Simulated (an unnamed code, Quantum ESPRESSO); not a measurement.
# Si chain with one bond drawn out by 0.6 Å: convergence of pwcond's basis, part 4 of 5

Wanted: accuracy for the layer-matching basis. The junction: Si chain with one bond drawn out by 0.6 Å.

Quantum ESPRESSO 7.5; plane-wave DFT, PBE, GBRV ultrasoft pseudopotentials; cross-check by the unnamed code with PAW datasets.

So far. Step 2 (SCF with pw.x): The run needed 24 iterations to bring the estimated error under 1e-07 Ry; the largest force on any atom, held or free, is 0.60 eV/Å. Step 5 (Transmission with pwcond.x: ewind 4 Ry, epsproj 1e-05 …): T at the Fermi level is 2.066 against 2.066 in the largest basis.

## 6. Transmission with pwcond.x: ewind 4 Ry, epsproj 1e-05, nz1 3

Level of this step: transmission by pwcond, lead and junction from one cell; plane-wave DFT, PBE, GBRV ultrasoft pseudopotentials (Quantum ESPRESSO).

Input file w4_p1e-05_n3.in:

```
&inputcond
  outdir = './out'
  prefixt = 'scf'
  tran_file = 'w4_p1e-05_n3.dat'
  bdl = 0.5866666667
  bds = 3.0133333333
  ikind = 1
  ewind = 4.0
  epsproj = 1e-05
  nz1 = 3
  energy0 = 2.0
  denergy = -0.1
/
1
  0.00000000 0.00000000 1.00000000
41
```

Started as:

```
> OMP_NUM_THREADS=1 mpirun -n 4 pwcond.x -in w4_p1e-05_n3.in > w4_p1e-05_n3.out
```

Log:

```text
[banner, memory and clock lines left out]
Program PWCOND v.7.5 starts
[citation notice left out]

[...]
./out/scf.save/

[...]
negative rho (up, down):  4.633E-05 0.000E+00
     Reading collected, re-writing distributed wavefunctions

===== INPUT FILE containing all the regions =====

     GEOMETRY:

     lattice parameter (alat)  =      14.1729  a.u.
     the volume                =    8578.8202 (a.u.)^3
     the cross section         =     200.8724 (a.u.)^2
     l of the unit cell        =       3.0133 (alat)
[...]
T_tot    -0.30000      0.34508E+01
   T_tot    -0.40000      0.31163E+01
   T_tot    -0.50000      0.27660E+01
   T_tot    -0.60000      0.24063E+01
   T_tot    -0.70000      0.20249E+01
   T_tot    -0.80000      0.15911E+01
   T_tot    -0.90000      0.10571E+01
   T_tot    -1.00000      0.66389E+00
   T_tot    -1.10000      0.44128E+00
   T_tot    -1.20000      0.25109E+00
   T_tot    -1.30000      0.62308E-01
   T_tot    -1.40000      0.00000E+00
   T_tot    -1.50000      0.00000E+00
   T_tot    -1.60000      0.00000E+00
   T_tot    -1.70000      0.00000E+00
   T_tot    -1.80000      0.00000E+00
   T_tot    -1.90000      0.00000E+00
   T_tot    -2.00000      0.00000E+00

[...]
```

Numbers from this step:

```
transmission at the Fermi level, one spin : 2.067
conductance                               : 2.067 G₀
```

Per spin. Table of open channels by energy, zero at the Fermi level:

```
energy (eV)  open channels
      -2.00              0
      -1.80              0
      -1.60              0
      -1.40              0
      -1.20              2
      -1.00              2
      -0.90              3
      -0.70              3
      -0.50              3
      -0.30              3
      -0.10              3
       0.00              3
       0.10              3
       0.30              3
       0.50              3
       0.70              3
       0.90              3
       1.00              3
       1.20              3
       1.40              3
       1.60              3
       1.80              3
       2.00              3
```

Per spin. Table of transmission by energy, zero at the Fermi level:

```
energy (eV)  transmission
      -2.00             0
      -1.90             0
      -1.70             0
      -1.60             0
      -1.40             0
      -1.30        0.0312
      -1.20         0.126
      -1.00         0.332
      -0.90         0.529
      -0.80         0.796
      -0.60          1.20
      -0.50          1.38
      -0.30          1.73
      -0.20          1.87
      -0.10          1.99
       0.00          2.07
       0.10          2.10
       0.20          2.09
       0.30          2.07
       0.50          1.82
       0.60          1.88
       0.80          1.83
       0.90          1.82
       1.00          1.81
       1.20          1.82
       1.30          1.84
       1.40          1.86
       1.60          1.90
       1.70          1.92
       1.90          1.95
       2.00          1.96
```

T at the Fermi level is 2.067 against 2.066 in the largest basis.

## 7. The open system: ewind 4 Ry, epsproj 1e-05, nz1 1

w4_p1e-05_n1.in is the input of step 6 with these lines changed:

```diff
@@ -3,3 +3,3 @@
   prefixt = 'scf'
-  tran_file = 'w4_p1e-05_n3.dat'
+  tran_file = 'w4_p1e-05_n1.dat'
   bdl = 0.5866666667
@@ -9,3 +9,3 @@
   epsproj = 1e-05
-  nz1 = 3
+  nz1 = 1
   energy0 = 2.0
```

Started as:

```
> OMP_NUM_THREADS=1 mpirun -n 4 pwcond.x -in w4_p1e-05_n1.in > w4_p1e-05_n1.out
```

Log:

```text
[banner, memory and clock lines left out]
Program PWCOND v.7.5 starts
[citation notice left out]

[...]
./out/scf.save/

[...]
negative rho (up, down):  4.633E-05 0.000E+00
     Reading collected, re-writing distributed wavefunctions

===== INPUT FILE containing all the regions =====

     GEOMETRY:

     lattice parameter (alat)  =      14.1729  a.u.
     the volume                =    8578.8202 (a.u.)^3
     the cross section         =     200.8724 (a.u.)^2
     l of the unit cell        =       3.0133 (alat)
[...]
T_tot    -0.30000      0.34741E+01
   T_tot    -0.40000      0.31405E+01
   T_tot    -0.50000      0.27910E+01
   T_tot    -0.60000      0.24331E+01
   T_tot    -0.70000      0.20560E+01
   T_tot    -0.80000      0.16308E+01
   T_tot    -0.90000      0.11137E+01
   T_tot    -1.00000      0.66937E+00
   T_tot    -1.10000      0.44573E+00
   T_tot    -1.20000      0.25477E+00
   T_tot    -1.30000      0.66009E-01
   T_tot    -1.40000      0.00000E+00
   T_tot    -1.50000      0.00000E+00
   T_tot    -1.60000      0.00000E+00
   T_tot    -1.70000      0.00000E+00
   T_tot    -1.80000      0.00000E+00
   T_tot    -1.90000      0.00000E+00
   T_tot    -2.00000      0.00000E+00

[...]
```

This step gave:

```
transmission at the Fermi level, one spin : 2.073
conductance                               : 2.073 G₀
```

Per spin. Table of open channels by energy, zero at the Fermi level:

```
energy (eV)  open channels
      -2.00              0
      -1.90              0
      -1.70              0
      -1.60              0
      -1.40              0
      -1.30              2
      -1.20              2
      -1.00              2
      -0.90              3
      -0.80              3
      -0.60              3
      -0.50              3
      -0.30              3
      -0.20              3
      -0.10              3
       0.00              3
       0.10              3
       0.20              3
       0.30              3
       0.50              3
       0.60              3
       0.80              3
       0.90              3
       1.00              3
       1.20              3
       1.30              3
       1.40              3
       1.60              3
       1.70              3
       1.90              3
       2.00              3
```

Per spin. Transmission against energy, zero at the Fermi level:

energy (eV), transmission and a bar:
```
    -2.00       0.00 
    -1.90       0.00 
    -1.80       0.00 
    -1.70       0.00 
    -1.60       0.00 
    -1.50       0.00 
    -1.40       0.00 
    -1.20       0.13 ##
    -1.10       0.22 ###
    -1.00       0.33 #####
    -0.90       0.56 ########
    -0.80       0.82 ############
    -0.70       1.03 ###############
    -0.60       1.22 #################
    -0.50       1.40 ####################
    -0.40       1.57 ######################
    -0.30       1.74 #########################
    -0.20       1.88 ###########################
    -0.10       2.00 #############################
     0.00       2.07 ##############################
     0.10       2.10 ##############################
     0.20       2.10 ##############################
     0.30       2.07 #############################
     0.40       1.99 ############################
     0.50       1.84 ##########################
     0.60       1.88 ###########################
     0.70       1.85 ##########################
     0.80       1.83 ##########################
     0.90       1.82 ##########################
     1.00       1.81 ##########################
     1.10       1.81 ##########################
     1.20       1.82 ##########################
     1.40       1.86 ##########################
     1.50       1.88 ###########################
     1.60       1.90 ###########################
     1.70       1.92 ###########################
     1.80       1.93 ############################
     1.90       1.95 ############################
     2.00       1.96 ############################
```

T at the Fermi level is 2.073 against 2.066 in the largest basis.

## 8. The open system: ewind 4 Ry, epsproj 0.001, nz1 7

Input file w4_p0.001_n7.in:

```
&inputcond
  outdir = './out'
  prefixt = 'scf'
  tran_file = 'w4_p0.001_n7.dat'
  bdl = 0.5866666667
  bds = 3.0133333333
  ikind = 1
  ewind = 4.0
  epsproj = 0.001
  nz1 = 7
  energy0 = 2.0
  denergy = -0.1
/
1
  0.00000000 0.00000000 1.00000000
41
```

Started as:

```
> OMP_NUM_THREADS=1 mpirun -n 4 pwcond.x -in w4_p0.001_n7.in > w4_p0.001_n7.out
```

Log:

```text
[banner, memory and clock lines left out]
Program PWCOND v.7.5 starts
[citation notice left out]

[...]
./out/scf.save/

[...]
negative rho (up, down):  4.633E-05 0.000E+00
     Reading collected, re-writing distributed wavefunctions

===== INPUT FILE containing all the regions =====

     GEOMETRY:

     lattice parameter (alat)  =      14.1729  a.u.
     the volume                =    8578.8202 (a.u.)^3
     the cross section         =     200.8724 (a.u.)^2
     l of the unit cell        =       3.0133 (alat)
[...]
T_tot    -0.30000      0.34303E+01
   T_tot    -0.40000      0.30928E+01
   T_tot    -0.50000      0.27389E+01
   T_tot    -0.60000      0.23740E+01
   T_tot    -0.70000      0.19844E+01
   T_tot    -0.80000      0.15367E+01
   T_tot    -0.90000      0.97688E+00
   T_tot    -1.00000      0.65667E+00
   T_tot    -1.10000      0.43522E+00
   T_tot    -1.20000      0.24563E+00
   T_tot    -1.30000      0.56447E-01
   T_tot    -1.40000      0.00000E+00
   T_tot    -1.50000      0.00000E+00
   T_tot    -1.60000      0.00000E+00
   T_tot    -1.70000      0.00000E+00
   T_tot    -1.80000      0.00000E+00
   T_tot    -1.90000      0.00000E+00
   T_tot    -2.00000      0.00000E+00

[...]
```

Read from the output:

```
transmission at the Fermi level, one spin : 2.061
conductance                               : 2.061 G₀
```

Per spin. Open channels against energy, zero at the Fermi level:

(Unchanged from step 6.)

Per spin. Transmission against energy, zero at the Fermi level:

energy (eV), transmission and a bar:
```
    -2.00       0.00 
    -1.90       0.00 
    -1.80       0.00 
    -1.70       0.00 
    -1.60       0.00 
    -1.50       0.00 
    -1.40       0.00 
    -1.20       0.12 ##
    -1.10       0.22 ###
    -1.00       0.33 #####
    -0.90       0.49 #######
    -0.80       0.77 ###########
    -0.70       0.99 ##############
    -0.60       1.19 #################
    -0.50       1.37 ####################
    -0.40       1.55 ######################
    -0.30       1.72 #########################
    -0.20       1.87 ###########################
    -0.10       1.98 ############################
     0.00       2.06 ##############################
     0.10       2.09 ##############################
     0.20       2.09 ##############################
     0.30       2.07 ##############################
     0.40       2.03 #############################
     0.50       1.80 ##########################
     0.60       1.88 ###########################
     0.70       1.85 ###########################
     0.80       1.83 ##########################
     0.90       1.82 ##########################
     1.00       1.81 ##########################
     1.10       1.81 ##########################
     1.20       1.82 ##########################
     1.40       1.85 ###########################
     1.50       1.87 ###########################
     1.60       1.89 ###########################
     1.70       1.91 ###########################
     1.80       1.93 ############################
     1.90       1.95 ############################
     2.00       1.96 ############################
```

T at the Fermi level is 2.061 against 2.066 in the largest basis.

## 9. Transmission with pwcond.x: ewind 2 Ry, epsproj 1e-05, nz1 7

Input file w2_p1e-05_n7.in:

```
&inputcond
  outdir = './out'
  prefixt = 'scf'
  tran_file = 'w2_p1e-05_n7.dat'
  bdl = 0.5866666667
  bds = 3.0133333333
  ikind = 1
  ewind = 2.0
  epsproj = 1e-05
  nz1 = 7
  energy0 = 2.0
  denergy = -0.1
/
1
  0.00000000 0.00000000 1.00000000
41
```

Started as:

```
> OMP_NUM_THREADS=1 mpirun -n 4 pwcond.x -in w2_p1e-05_n7.in > w2_p1e-05_n7.out
```

Log:

```text
[banner, memory and clock lines left out]
Program PWCOND v.7.5 starts
[citation notice left out]

[...]
./out/scf.save/

[...]
negative rho (up, down):  4.633E-05 0.000E+00
     Reading collected, re-writing distributed wavefunctions

===== INPUT FILE containing all the regions =====

     GEOMETRY:

     lattice parameter (alat)  =      14.1729  a.u.
     the volume                =    8578.8202 (a.u.)^3
     the cross section         =     200.8724 (a.u.)^2
     l of the unit cell        =       3.0133 (alat)
[...]
T_tot    -0.30000      0.34478E+01
   T_tot    -0.40000      0.31128E+01
   T_tot    -0.50000      0.27618E+01
   T_tot    -0.60000      0.24012E+01
   T_tot    -0.70000      0.20185E+01
   T_tot    -0.80000      0.15829E+01
   T_tot    -0.90000      0.10455E+01
   T_tot    -1.00000      0.66237E+00
   T_tot    -1.10000      0.44007E+00
   T_tot    -1.20000      0.25000E+00
   T_tot    -1.30000      0.61355E-01
   T_tot    -1.40000      0.00000E+00
   T_tot    -1.50000      0.00000E+00
   T_tot    -1.60000      0.00000E+00
   T_tot    -1.70000      0.00000E+00
   T_tot    -1.80000      0.00000E+00
   T_tot    -1.90000      0.00000E+00
   T_tot    -2.00000      0.00000E+00

[...]
```

Numbers from this step:

- transmission at the Fermi level, one spin: 2.066
- conductance: 2.066 G₀

Per spin. Open channels against energy, zero at the Fermi level:

energy (eV), open channels and a bar:
```
    -2.00       0.00 
    -1.80       0.00 
    -1.60       0.00 
    -1.40       0.00 
    -1.20       2.00 ####################
    -1.00       2.00 ####################
    -0.90       3.00 ##############################
    -0.70       3.00 ##############################
    -0.50       3.00 ##############################
    -0.30       3.00 ##############################
    -0.10       3.00 ##############################
     0.00       3.00 ##############################
     0.10       3.00 ##############################
     0.30       3.00 ##############################
     0.50       3.00 ##############################
     0.70       3.00 ##############################
     0.90       3.00 ##############################
     1.00       3.00 ##############################
     1.20       3.00 ##############################
     1.40       3.00 ##############################
     1.60       3.00 ##############################
     1.80       3.00 ##############################
     2.00       3.00 ##############################
```

Per spin. Transmission against energy, zero at the Fermi level:

```
energy (eV)  transmission
      -2.00             0
      -1.80             0
      -1.60             0
      -1.40             0
      -1.20         0.125
      -1.00         0.331
      -0.90         0.523
      -0.70          1.01
      -0.50          1.38
      -0.30          1.72
      -0.10          1.99
       0.00          2.07
       0.10          2.10
       0.30          2.07
       0.50          1.81
       0.70          1.85
       0.90          1.82
       1.00          1.81
       1.20          1.82
       1.40          1.86
       1.60          1.90
       1.80          1.93
       2.00          1.96
```

T at the Fermi level is 2.066 against 2.066 in the largest basis.

## 10. Transmission with pwcond.x: ewind 1 Ry, epsproj 0.001, nz1 5

Input file w1_p0.001_n5.in:

```
&inputcond
  outdir = './out'
  prefixt = 'scf'
  tran_file = 'w1_p0.001_n5.dat'
  bdl = 0.5866666667
  bds = 3.0133333333
  ikind = 1
  ewind = 1.0
  epsproj = 0.001
  nz1 = 5
  energy0 = 2.0
  denergy = -0.1
/
1
  0.00000000 0.00000000 1.00000000
41
```

Started as:

```
> OMP_NUM_THREADS=1 mpirun -n 4 pwcond.x -in w1_p0.001_n5.in > w1_p0.001_n5.out
```

Log:

```text
[banner, memory and clock lines left out]
Program PWCOND v.7.5 starts
[citation notice left out]

[...]
./out/scf.save/

[...]
negative rho (up, down):  4.633E-05 0.000E+00
     Reading collected, re-writing distributed wavefunctions

===== INPUT FILE containing all the regions =====

     GEOMETRY:

     lattice parameter (alat)  =      14.1729  a.u.
     the volume                =    8578.8202 (a.u.)^3
     the cross section         =     200.8724 (a.u.)^2
     l of the unit cell        =       3.0133 (alat)
[...]
T_tot    -0.30000      0.34147E+01
   T_tot    -0.40000      0.30743E+01
   T_tot    -0.50000      0.27162E+01
   T_tot    -0.60000      0.23450E+01
   T_tot    -0.70000      0.19452E+01
   T_tot    -0.80000      0.14802E+01
   T_tot    -0.90000      0.90491E+00
   T_tot    -1.00000      0.65525E+00
   T_tot    -1.10000      0.43392E+00
   T_tot    -1.20000      0.24450E+00
   T_tot    -1.30000      0.55293E-01
   T_tot    -1.40000      0.00000E+00
   T_tot    -1.50000      0.00000E+00
   T_tot    -1.60000      0.00000E+00
   T_tot    -1.70000      0.00000E+00
   T_tot    -1.80000      0.00000E+00
   T_tot    -1.90000      0.00000E+00
   T_tot    -2.00000      0.00000E+00

[...]
```

Read from the output:

| Item | Value |
| --- | --- |
| transmission at the Fermi level, one spin | 2.056 |
| conductance | 2.056 G₀ |

Per spin. Open channels against energy, zero at the Fermi level:

```
energy (eV)  open channels
      -2.00              0
      -1.90              0
      -1.70              0
      -1.60              0
      -1.40              0
      -1.30              2
      -1.20              2
      -1.00              2
      -0.90              2
      -0.80              3
      -0.60              3
      -0.50              3
      -0.30              3
      -0.20              3
      -0.10              3
       0.00              3
       0.10              3
       0.20              3
       0.30              3
       0.50              3
       0.60              3
       0.80              3
       0.90              3
       1.00              3
       1.20              3
       1.30              3
       1.40              3
       1.60              3
       1.70              3
       1.90              3
       2.00              3
```

Per spin. Table of transmission by energy, zero at the Fermi level:

```
energy (eV)  transmission
      -2.00             0
      -1.90             0
      -1.70             0
      -1.60             0
      -1.40             0
      -1.30        0.0276
      -1.20         0.122
      -1.00         0.328
      -0.90         0.452
      -0.80         0.740
      -0.60          1.17
      -0.50          1.36
      -0.30          1.71
      -0.20          1.86
      -0.10          1.98
       0.00          2.06
       0.10          2.09
       0.20          2.09
       0.30          2.06
       0.50          1.79
       0.60          1.88
       0.80          1.83
       0.90          1.81
       1.00          1.81
       1.20          1.82
       1.30          1.83
       1.40          1.85
       1.60          1.89
       1.70          1.91
       1.90          1.94
       2.00          1.96
```

T at the Fermi level is 2.056 against 2.066 in the largest basis.

## 11. The open system: ewind 1 Ry, epsproj 1e-05, nz1 7

Input file w1_p1e-05_n7.in:

```
&inputcond
  outdir = './out'
  prefixt = 'scf'
  tran_file = 'w1_p1e-05_n7.dat'
  bdl = 0.5866666667
  bds = 3.0133333333
  ikind = 1
  ewind = 1.0
  epsproj = 1e-05
  nz1 = 7
  energy0 = 2.0
  denergy = -0.1
/
1
  0.00000000 0.00000000 1.00000000
41
```

Started as:

```
> OMP_NUM_THREADS=1 mpirun -n 4 pwcond.x -in w1_p1e-05_n7.in > w1_p1e-05_n7.out
```

Log:

```text
[banner, memory and clock lines left out]
Program PWCOND v.7.5 starts
[citation notice left out]

[...]
./out/scf.save/

[...]
negative rho (up, down):  4.633E-05 0.000E+00
     Reading collected, re-writing distributed wavefunctions

===== INPUT FILE containing all the regions =====

     GEOMETRY:

     lattice parameter (alat)  =      14.1729  a.u.
     the volume                =    8578.8202 (a.u.)^3
     the cross section         =     200.8724 (a.u.)^2
     l of the unit cell        =       3.0133 (alat)
[...]
T_tot    -0.30000      0.34486E+01
   T_tot    -0.40000      0.31139E+01
   T_tot    -0.50000      0.27632E+01
   T_tot    -0.60000      0.24031E+01
   T_tot    -0.70000      0.20212E+01
   T_tot    -0.80000      0.15870E+01
   T_tot    -0.90000      0.10521E+01
   T_tot    -1.00000      0.66186E+00
   T_tot    -1.10000      0.43963E+00
   T_tot    -1.20000      0.24961E+00
   T_tot    -1.30000      0.60913E-01
   T_tot    -1.40000      0.00000E+00
   T_tot    -1.50000      0.00000E+00
   T_tot    -1.60000      0.00000E+00
   T_tot    -1.70000      0.00000E+00
   T_tot    -1.80000      0.00000E+00
   T_tot    -1.90000      0.00000E+00
   T_tot    -2.00000      0.00000E+00

[...]
```

Numbers from this step:

- transmission at the Fermi level, one spin: 2.066
- conductance: 2.066 G₀

Per spin. Table of open channels by energy, zero at the Fermi level:

(Unchanged from step 6.)

Per spin. Table of transmission by energy, zero at the Fermi level:

```
energy (eV)  transmission
      -2.00             0
      -1.80             0
      -1.60             0
      -1.40             0
      -1.20         0.125
      -1.00         0.331
      -0.90         0.526
      -0.70          1.01
      -0.50          1.38
      -0.30          1.72
      -0.10          1.99
       0.00          2.07
       0.10          2.10
       0.30          2.07
       0.50          1.81
       0.70          1.85
       0.90          1.82
       1.00          1.81
       1.20          1.82
       1.40          1.86
       1.60          1.90
       1.80          1.93
       2.00          1.96
```

T at the Fermi level is 2.066 against 2.066 in the largest basis.

(Continued in part 5 of 5.)

[Logs are printed without paths, hosts, clocks, repeated set-up lines and the standing remarks that a program may print on its own settings, such as how far it seeks lower states.]

[Hosts, paths, dates, database ids (printed as entryN), source tags and the programs' standing remarks are cut or masked in the printed files.]

[Maps of the electrostatic potential energy from the unnamed code leave out the sawtooth potential of an applied field or a dipole correction, so their vacuum need not be flat; planar profiles and work functions include it.]
